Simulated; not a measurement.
## 2H-TaSTe monolayer in a perpendicular field

Wanted: the out-of-plane response of the 2H-TaSTe monolayer. A positive field points along +c.

Calculated with an electronic-structure code; plane-wave DFT, PBE-D3(BJ), built-in PAW.

**1. The structure**

The cell holds 3 atoms: 1 Te, 1 Ta and 1 S. Its edges and angles: a = 3.657 Å, b = 3.657 Å, c = 38.048 Å, α = 90.0°, β = 90.0°, γ = 120.0°. Vacuum lies along c.

**2. Relaxation**

The starting cell is a guess, so the in-plane lattice and the atoms are relaxed first, with the slab cut off from its images along the normal.

The input, input.yaml:

```yaml
crystal:
  lattice:
    - [3.65726, 0.0, 0.0]
    - [-1.82863, 3.1672800682, 0.0]
    - [0.0, 0.0, 38.0484140413]
  atoms:
    - { symbol: Te, position: [0.3333333333, 0.6666666667, 0.453369751] }
    - { symbol: Ta, position: [0.0, 0.0, 0.5067583118], spin: 1.0 }
    - { symbol: S, position: [0.3333333333, 0.6666666667, 0.546630249] }
  periodic: [true, true, false]
magnetization:
  spin_polarized: true
kpoints:
  mp_grid: { grid: [12, 12, 1] }
hamiltonian:
  xc: pbe
  dispersion: d3bj
scf:
  occupations: { method: fermi_dirac, width: 0.05 }
  convergence: { dr2_threshold: 1.0e-09 }
relax:
  f_tol: 0.004
  max_steps: 90
  cell: {}
output:
  write_potential: true
  write_density: true
  volumetric_format: npy
```

Command:

```
$ dft run input.yaml --threads 4 --pin off --max-ram 6144MiB --backend cpu --events-out ev --progress --plain --runs-dir out
```

Numbers of over 12 decimals in the logs are rounded to 6 here.

The log of the run:

```text
Warning: relax.cell: scf.convergence.dr2_threshold = 1e-9 eV is looser than the 1.63434724076e-10 eV advised for a relaxation that steers and ends on the stress (1e-10 eV for each atom of the cell: 3, times the square of relax.cell.stress_2d_tol = 0.05 N/m over 13.5 Å (the atoms' height at the walk's start and 5 Å past either face), 3.690e-2 GPa, over a crystal's default 0.05). What an SCF threshold leaves in a stress goes as its square root, and in the free energy as the threshold itself, and one threshold admits the most on a small cell: [figures from the program's tests cut] Set scf.convergence.dr2_threshold to 1.63434724076e-10 eV or tighter. [rest of the remark cut]
Engine: dft, aarch64-unknown-linux-gnu
Pseudopotentials: kind: paw
Pseudopotential: Te, paw, valence charge 16, recommended cutoff 420 eV (normal), Te.paw
Pseudopotential: Ta, paw, valence charge 13, recommended cutoff 420 eV (normal), Ta.paw
Pseudopotential: S, paw, valence charge 6, recommended cutoff 420 eV (normal), S.paw
Functional definition: PBE
  parameter kappa = 0.804
  parameter beta = 0.066725
  exchange = pbe_x(kappa = kappa, mu = beta*pi^2/3)
  correlation = pbe_c(beta = beta)
Crystal: 3 atoms, lattice volume = 440.736 Å³
Basis set: ecut = 420 eV, 8527 PW (Γ), exchange–correlation on 50×50×512 points (8 copies of the dense FFT grid, shifted against one another)
Bands: 22, of which v1, the nominal top of the filled ones, is band 18 counted from 1 (17 counted from 0)
Symmetry: 6 space group operations
Space group: P3m1 (ITA 156), of the structure as read, at distance tolerance 7.6e-5 Å
Magnetic group: BNS 156.49 (UNI 1279), of the structure as read, at distance tolerance 7.6e-5 Å
k-points: 19 of 144 (time reversal used)
Non-local potential: Te, projectors of the file, l = 0: 2, l = 1: 2, l = 2: 2, l = 3: 2
Non-local potential: Ta, projectors of the file, l = 0: 3, l = 1: 2, l = 2: 2, l = 3: 1
Non-local potential: S, projectors of the file, l = 0: 2, l = 1: 2, l = 2: 2
PAW form: soft (Blöchl's): semilocal exchange-correlation on the pseudo side does not see the compensation charge
PAW one-centre angular grid: Te, 590 points (default); XC on 64 Gauss nodes
PAW one-centre angular grid: Ta, 590 points (default); XC on 64 Gauss nodes
PAW one-centre angular grid: S, 110 points (default); XC on 64 Gauss nodes
Initial density: superposition of atomic densities (neutral atoms: chi_scale 0, normalization atom)
Starting moments: Σ|m| = 1 μB on 1 of 3 sites
Initial wavefunctions: pseudopotential atomic-orbital guess
Functional: x = pbe(κ = 0.804, μ = 0.219515), c = pbe(β = 0.066725)
SCF iter   1: F=—  HF=-17817.256631 eV  |F-HF|=—  |Δ(HF+E_count)|=         —  Δρ=8.63e-3 (↑8.63e-3 ↓7.33e-3)  dr2=2.06e0  dr2_m=2.27e-2  M=0.723 μB ∫|m|=0.840 μB  β_m=0.30  ethr=3.10e-3  ⟨swp⟩=16.0  Hψ=6903  notcnv=0
Mixer restart at iter 1: flushing history
preconditioner: auto → LDOS  [metal: Δε(μ)=0.057 eV  Ē_g=7.605 eV  σ=0.050 eV  W_gap=0.26  n_scr=20 (ndim 8)  ℏωp=7.3 eV  f_vac=0.793  D(μ)=1.49/eV (n_scr^D=8)]
spin=Collinear: LDOS preconditioning applied to the charge; magnetization (m = ρ↑ − ρ↓) channel mixes plain (no charge-response kernel on spin).
SCF iter   2: F=—  HF=-17816.927626 eV  |F-HF|=—  |Δ(HF+E_count)|=   3.29e-1  Δρ=5.78e-3 (↑5.78e-3 ↓4.90e-3)  dr2=6.85e-1  dr2_m=1.19e-2  M=0.721 μB ∫|m|=0.830 μB  β_m=0.49  ethr=3.10e-3  ⟨swp⟩=3.2  Hψ=1573  notcnv=0
SCF iter   3: F=—  HF=-17816.810032 eV  |F-HF|=—  |Δ(HF+E_count)|=   1.18e-1  Δρ=1.91e-3 (↑1.86e-3 ↓1.91e-3)  dr2=4.52e-2  dr2_m=1.82e-3  M=0.705 μB ∫|m|=0.784 μB  β_m=0.57  ethr=1.96e-3  ⟨swp⟩=4.3  Hψ=1859  notcnv=0
SCF iter   4: F=—  HF=-17816.821216 eV  |F-HF|=—  |Δ(HF+E_count)|=         —  Δρ=8.58e-4 (↑8.58e-4 ↓6.89e-4)  dr2=4.64e-3  dr2_m=1.42e-3  M=0.657 μB ∫|m|=0.704 μB  β_m=0.57  ethr=1.29e-4  ⟨swp⟩=2.5  Hψ=1870  notcnv=0
SCF iter   5: F=—  HF=-17816.822354 eV  |F-HF|=—  |Δ(HF+E_count)|=   1.14e-3  Δρ=3.44e-4 (↑3.44e-4 ↓3.39e-4)  dr2=2.55e-4  dr2_m=3.60e-4  M=0.652 μB ∫|m|=0.691 μB  β_m=0.75  ethr=1.33e-5  ⟨swp⟩=3.4  Hψ=1705  notcnv=0
SCF iter   6: F=—  HF=-17816.822949 eV  |F-HF|=—  |Δ(HF+E_count)|=   5.95e-4  Δρ=1.43e-4 (↑1.43e-4 ↓1.28e-4)  dr2=2.72e-4  dr2_m=5.35e-5  M=0.644 μB ∫|m|=0.676 μB  β_m=0.69  ethr=7.28e-7  ⟨swp⟩=3.2  Hψ=1905  notcnv=0
SCF iter   7: F=—  HF=-17816.822948 eV  |F-HF|=—  |Δ(HF+E_count)|=   1.08e-6  Δρ=7.13e-5 (↑5.47e-5 ↓7.13e-5)  dr2=6.79e-6  dr2_m=1.51e-5  M=0.639 μB ∫|m|=0.669 μB  β_m=0.85  ethr=7.28e-7  ⟨swp⟩=2.9  Hψ=1626  notcnv=0
SCF iter   8: F=—  HF=-17816.822977 eV  |F-HF|=—  |Δ(HF+E_count)|=   2.90e-5  Δρ=2.38e-5 (↑2.32e-5 ↓2.38e-5)  dr2=1.30e-6  dr2_m=1.99e-6  M=0.632 μB ∫|m|=0.660 μB  β_m=0.92  ethr=1.94e-8  ⟨swp⟩=4.0  Hψ=2047  notcnv=0
SCF iter   9: F=—  HF=-17816.822984 eV  |F-HF|=—  |Δ(HF+E_count)|=   7.17e-6  Δρ=9.01e-6 (↑7.94e-6 ↓9.01e-6)  dr2=2.89e-7  dr2_m=2.32e-7  M=0.628 μB ∫|m|=0.655 μB  β_m=0.96  ethr=3.70e-9  ⟨swp⟩=4.0  Hψ=1965  notcnv=0
SCF iter  10: F=—  HF=-17816.822986 eV  |F-HF|=—  |Δ(HF+E_count)|=   1.51e-6  Δρ=4.53e-6 (↑3.99e-6 ↓4.53e-6)  dr2=1.51e-7  dr2_m=5.43e-8  M=0.626 μB ∫|m|=0.653 μB  β_m=0.94  ethr=8.25e-10  ⟨swp⟩=3.4  Hψ=1876  notcnv=0
SCF iter  11: F=—  HF=-17816.822986 eV  |F-HF|=—  |Δ(HF+E_count)|=   2.97e-7  Δρ=1.49e-6 (↑1.49e-6 ↓1.32e-6)  dr2=1.40e-8  dr2_m=6.03e-9  M=0.625 μB ∫|m|=0.652 μB  β_m=0.91  ethr=4.32e-10  ⟨swp⟩=3.1  Hψ=1832  notcnv=0
SCF iter  12: F=—  HF=-17816.822986 eV  |F-HF|=—  |Δ(HF+E_count)|=   4.15e-8  Δρ=3.98e-7 (↑3.98e-7 ↓3.91e-7)  dr2=2.31e-9  dr2_m=3.74e-10  M=0.625 μB ∫|m|=0.651 μB  β_m=0.85  ethr=3.99e-11  ⟨swp⟩=3.9  Hψ=2043  notcnv=0
SCF iter  13: F=-17816.822986 eV  HF=-17816.822986 eV  |F-HF|=1.50e-9  |Δ(HF+E_count)|=   4.11e-9  Δρ=1.32e-7 (↑1.32e-7 ↓1.02e-7)  dr2=1.28e-10  dr2_m=3.27e-11  M=0.625 μB ∫|m|=0.651 μB  ethr=2.86e-12  ⟨swp⟩=8.9  Hψ=6493  notcnv=0
SCF 1 converged in 13 iterations: F = -17816.822986 eV  dr2 = 1.28e-10
  greatest PAW one-centre occupation: 0.999 electrons in one spin orbital (limit 2), on the Ta atom at site 1 (counted from 0), in its partial waves of l = 0
relax step   1: F+E_penalty+E_count = -17816.82298624 eV  Δ(F+E_penalty+E_count) = +0.000e0 eV  max|allowed force component| = 1.756e0 eV/Å  Δτ_max = 0.0000 Å  P = -7.550 N/m  Ω = 440.736 Å³  fix = [c, alpha, beta]  reactions: c -0.000 N/m  (13 SCF iters, accepted)
Crystal: 3 atoms, lattice volume = 428.392 Å³
Basis set: ecut = 420 eV, 8227 PW (Γ), exchange–correlation on 50×50×512 points (8 copies of the dense FFT grid, shifted against one another)
[...]
SCF iter  13: F=—  HF=-17817.251742 eV  |F-HF|=—  |Δ(HF+E_count)|=   3.85e-8  Δρ=2.36e-7 (↑2.36e-7 ↓2.31e-7)  dr2=1.04e-9  dr2_m=3.53e-11  M=0.358 μB ∫|m|=0.365 μB  β_m=0.85  ethr=1.94e-11  ⟨swp⟩=4.0  Hψ=2066  notcnv=0
SCF iter  14: F=-17817.251742 eV  HF=-17817.251742 eV  |F-HF|=1.03e-9  |Δ(HF+E_count)|=   6.39e-9  Δρ=6.41e-8 (↑6.06e-8 ↓6.41e-8)  dr2=3.59e-11  dr2_m=6.85e-12  M=0.358 μB ∫|m|=0.365 μB  ethr=2.86e-12  ⟨swp⟩=12.4  Hψ=6268  notcnv=0
SCF 3 converged in 14 iterations: F = -17817.251742 eV  dr2 = 3.59e-11
relax step   3: F+E_penalty+E_count = -17817.25174154 eV  Δ(F+E_penalty+E_count) = -1.572e-1 eV  max|allowed force component| = 2.151e-1 eV/Å  Δτ_max = 0.1134 Å  P = -0.744 N/m  Ω = 404.943 Å³  energy of the carried Pulay correction = +1.003e-3 eV  fix = [c, alpha, beta]  reactions: c -0.000 N/m  (14 SCF iters, accepted)
[...]
relax step   4: F+E_penalty+E_count = -17817.25582190 eV  Δ(F+E_penalty+E_count) = -4.080e-3 eV  max|allowed force component| = 9.124e-2 eV/Å  Δτ_max = 0.0069 Å  P = +0.058 N/m  Ω = 400.117 Å³  energy of the carried Pulay correction = +1.145e-3 eV  fix = [c, alpha, beta]  reactions: c +0.000 N/m  (11 SCF iters, accepted)
[...]
relax step   5: F+E_penalty+E_count = -17817.25604850 eV  Δ(F+E_penalty+E_count) = -2.266e-4 eV  max|allowed force component| = 1.435e-2 eV/Å  Δτ_max = 0.0038 Å  P = -0.014 N/m  Ω = 400.270 Å³  energy of the carried Pulay correction = +1.141e-3 eV  fix = [c, alpha, beta]  reactions: c -0.000 N/m  (10 SCF iters, accepted)
[...]
relax step   6: F+E_penalty+E_count = -17817.25605654 eV  Δ(F+E_penalty+E_count) = -8.033e-6 eV  max|allowed force component| = 1.440e-4 eV/Å  Δτ_max = 0.0006 Å  P = +0.000 N/m  Ω = 400.258 Å³  energy of the carried Pulay correction = +1.141e-3 eV  fix = [c, alpha, beta]  reactions: c +0.000 N/m  (9 SCF iters, accepted)
Basis set: ecut = 420 eV, 7801 PW (Γ), exchange–correlation on 48×48×512 points (8 copies of the dense FFT grid, shifted against one another)
Initial wavefunctions: pseudopotential atomic-orbital guess (no wavefunctions were taken with the density)
iter 1 solved again at ethr=2.86e-7 eV; its pass at ethr=3.10e-3 eV (dr2=1.00e-4 eV) is discarded
SCF iter   1: F=—  HF=-17817.255069 eV  |F-HF|=—  |Δ(HF+E_count)|=         —  Δρ=1.85e-5 (↑1.85e-5 ↓1.83e-5)  dr2=6.54e-7  dr2_m=1.15e-9  M=0.256 μB ∫|m|=0.261 μB  β_m=0.65  ethr=2.86e-7  ⟨swp⟩=6.1  Hψ=10896  notcnv=0
preconditioner: auto → LDOS  [metal: Δε(μ)=0.032 eV  Ē_g=7.973 eV  σ=0.050 eV  W_gap=0.16  n_scr=18 (ndim 8)  ℏωp=7.7 eV  f_vac=0.802  D(μ)=3.38/eV (n_scr^D=14)]
spin=Collinear: LDOS preconditioning applied to the charge; magnetization (m = ρ↑ − ρ↓) channel mixes plain (no charge-response kernel on spin).
SCF iter   2: F=—  HF=-17817.255152 eV  |F-HF|=—  |Δ(HF+E_count)|=   8.33e-5  Δρ=6.34e-6 (↑6.34e-6 ↓6.26e-6)  dr2=1.10e-7  dr2_m=1.47e-10  M=0.256 μB ∫|m|=0.261 μB  β_m=0.55  ethr=1.87e-9  ⟨swp⟩=3.6  Hψ=2075  notcnv=0
SCF iter   3: F=—  HF=-17817.255152 eV  |F-HF|=—  |Δ(HF+E_count)|=   1.83e-7  Δρ=1.79e-6 (↑1.79e-6 ↓1.76e-6)  dr2=7.77e-9  dr2_m=1.82e-11  M=0.256 μB ∫|m|=0.261 μB  β_m=0.64  ethr=3.15e-10  ⟨swp⟩=3.4  Hψ=1565  notcnv=0
SCF iter   4: F=-17817.255152 eV  HF=-17817.255152 eV  |F-HF|=3.70e-9  |Δ(HF+E_count)|=   3.10e-8  Δρ=1.97e-7 (↑1.90e-7 ↓1.97e-7)  dr2=3.26e-10  dr2_m=2.89e-12  M=0.256 μB ∫|m|=0.261 μB  ethr=2.86e-12  ⟨swp⟩=15.3  Hψ=8674  notcnv=0
SCF 7 converged in 4 iterations: F = -17817.255152 eV  dr2 = 3.26e-10
relax step   7: F+E_penalty+E_count = -17817.25515204 eV  Δ(F+E_penalty+E_count) = +9.045e-4 eV  max|allowed force component| = 1.396e-4 eV/Å  Δτ_max = 0.0000 Å  P = -0.007 N/m  Ω = 400.258 Å³  fix = [c, alpha, beta]  reactions: c -0.000 N/m  stress off target by 7.18e-3 N/m on what of the cell is left free  SCF on the basis re-selected at this cell (its energy is not comparable with the rows above)  (4 SCF iters)
basis re-selected at this cell: Δ(F+E_penalty+E_count) = +9.045e-4 eV, ΔP = -0.007 N/m vs the last step (what re-selecting the basis moved, of the pressure what is left beyond the Pulay correction that the steps carried, after the strain that the cell walked since its last selection, with what the two solves' SCF thresholds leave and, on support functions, any second-order correction that the steps lacked; it is no measure of the basis error at this ecutwfc). The dense FFT grid was sized anew with the basis: this SCF ran on 24×24×256 points, the steps before it on 25×25×256, so part of this shift can come from that change (see relax.cell in the input reference). [rest of the remark cut]
WARN: The output density's exchange-correlation potential varies sharply where the density is thin. Do not read a vacuum level from v_tot or v_xc, or from such a field of the output density. On a cell that repeats whose density bears no net charge and no dipole along the vacuum's axis use v_es (v_loc + v_h of the components); under efield.dipole_correction with no amplitude use v_es + v_field, which holds any externa [...]
SCF converged after 4 iterations
Magnetization: 0.2561 μB (17.6281 up, 17.3719 down)
Absolute magnetization: 0.2609 μB (∫|ρ↑−ρ↓|, with the PAW one-centre terms)
Spin contamination: 0.0005 ħ² per cell (⟨S²⟩ above its minimum at these occupations)
Per-site moments (μB) at R_I (Å): [(0.012681, 1.157087), (0.099085, 1.017050), (0.019395, 1.017050)]
Free energy (F): -17817.255152 eV
Harris-Foulkes:  -17817.255152 eV  (|F-HF|=3.70e-9)
Internal energy: -17817.228331 eV  (E = F + TS)
E sigma→0 (E₀):  -17817.241741 eV
Entropy (-TS):   -0.026821 eV (-8.940 meV/atom)
Fermi energy:    -5.093634 eV
--- Per-component energies (eV) ---
  E_band       = -971.901025
  E_kinetic    = 654.555999
  E_local      = -85281.538822  (includes V_loc(G=0)·N_el)
  E_nonlocal   = -267.419760
  E_hartree    = 42408.611274
  E_xc         = -440.361202
  E_vxc        = -396.283118  (∫ρ·V_xc dr)
  E_paw        = -13659.561451  (= ΣΔE_a)
  E_vpaw       = -498.437546  (= ΣTr[D̂ρ^β])
  E_aug_tail   = -0.000024  (compensation charges beyond the density's cutoff)
  E_ewald      = 38769.466625
  E_disp       = -0.980970  (pairwise vdW)
  E_smearing   = -0.026821  (= −TS)
  E_closure    = 0.000000  (closes the sum)
  Σ components = -17817.255152   (vs F -17817.255152, Δ=0.00e0)
--- Forces (eV/Å), atoms counted from 1 ---
  atom   1  Te     0.00000000     0.00000000    -0.00013898
  atom   2  Ta     0.00000000     0.00000000     0.00002093
  atom   3  S      0.00000000     0.00000000     0.00012002
  max |Σ_I F_I| component: 1.98e-6 eV/Å
--- 2D stress c σ (N/m, compression-positive) ---
       -0.007184       0.000000      -0.000000
        0.000000      -0.007184      -0.000000
       -0.000000      -0.000000      -0.000000
  P = ½ c Tr σ = -0.0072 N/m
--- Band table (eV; the first three rows and the last of 38) ---
  k-point 0 ↑: bands = [... 14 lower, -7.3168, -5.4923, -5.4923, -4.2554, -2.0520, -2.0520, -1.5777, -1.5777]
  k-point 1 ↑: bands = [... 14 lower, -7.2319, -5.7480, -5.5863, -4.3549, -2.1848, -1.9894, -1.9611, -1.6336]
  k-point 2 ↑: bands = [... 14 lower, -7.2747, -6.3495, -5.7561, -4.7098, -2.7644, -2.1318, -1.9571, -1.3612]
  k-point 18 ↓: bands = [... 14 lower, -8.5732, -8.2042, -6.7795, -4.7040, -3.1793, -1.8626, -1.1162, 0.0073]
  the weakly bound empty levels are not read free of the cell's end (no_gap_told)
--- Relaxed structure (6 steps of the walk, 6 accepted, 1 SCFs on fresh bases) ---
  F+E_penalty+E_count = -17817.25515204 eV   max|allowed force component| = 1.396e-4 eV/Å   (the final SCF, on the basis selected at the relaxed cell)
  cell:  # Å, volume = 400.2577 Å³
    - [3.485269, 0, 0]
    - [-1.742634, 3.018331, 0]
    - [0, 0, 38.0484140413]
  atoms:
    - { symbol: Te, position: [0.333333, 0.666667, 0.455528] }
    - { symbol: Ta, position: [1.7798335643477987e-19, -3.700743415524894e-17, 0.506892] }
    - { symbol: S, position: [0.333333, 0.666667, 0.544339] }
```

Wall time 81 s (4 threads of Arm Neoverse V2, shared host); peak memory 0.92 GiB; 5.2 min of CPU time.

The steps of the relaxation:

| step | energy less that of the first step (eV) | largest force component (eV/Å) | volume (Å³) |
| --- | --- | --- | --- |
| 1 | 0.0000 | 1.7559 | 440.74 |
| 2 | -0.2715 | 1.2986 | 428.39 |
| 3 | -0.4288 | 0.2151 | 404.94 |
| 4 | -0.4328 | 0.0912 | 400.12 |
| 5 | -0.4331 | 0.0144 | 400.27 |
| 6 | -0.4331 | 0.0001 | 400.26 |
| 7* | -0.4322 | 0.0001 | 400.26 |

Relaxation steps marked * repeat the geometry before them on a plane-wave basis chosen anew for their cell, so energy and pressure can jump there.

The run keeps the 6 symmetry operations that it works with, so distortions that break them were not tested.

| cell as run | before | after | change |
| --- | --- | --- | --- |
| a (Å) | 3.657 | 3.485 | -4.7 % |
| b (Å) | 3.657 | 3.485 | -4.7 % |

The atoms that moved most (Å, along periodic axes as changes of fractional coordinates times the final cell, across vacuum about the mean position):

| atom | dx | dy | dz | length |
| --- | --- | --- | --- | --- |
| S3 | 0.000 | 0.000 | -0.087 | 0.087 |
| Te1 | 0.000 | 0.000 | 0.082 | 0.082 |
| Ta2 | 0.000 | 0.000 | 0.005 | 0.005 |

The relaxed structure:

```cif
data_structure
_symmetry_space_group_name_H-M 'P 1'
_symmetry_Int_Tables_number 1
_cell_length_a 3.4853
_cell_length_b 3.4853
_cell_length_c 38.0484
_cell_angle_alpha 90.000
_cell_angle_beta 90.000
_cell_angle_gamma 120.000
_cell_volume 400.26
loop_
_atom_site_label
_atom_site_type_symbol
_atom_site_fract_x
_atom_site_fract_y
_atom_site_fract_z
_atom_site_occupancy
Te1 Te 0.33333 0.66667 0.45553 1
Ta2 Ta 0.00000 0.00000 0.50689 1
S3 S 0.33333 0.66667 0.54434 1
```

Numbers from this step:

| Item | Value |
| --- | --- |
| energy at zero smearing | -17817.2417 eV |
| total moment | 0.2561 μB |
| site moments | 0.01268, 0.09908, 0.01940 μB |

The lattice constant a goes from 3.657 to 3.485 Å.

[end of part 1 of 3]

[Logs are printed without paths, hosts, clocks, repeated set-up lines and the standing remarks that a program may print on its own settings, such as how far it seeks lower states.]

[Hosts, paths, dates, database ids (printed as entryN), source tags and the programs' standing remarks are cut or masked in the printed files.]

[Maps of the electrostatic potential energy from the program leave out the sawtooth potential of an applied field or a dipole correction, so their vacuum need not be flat; planar profiles and work functions include it.]
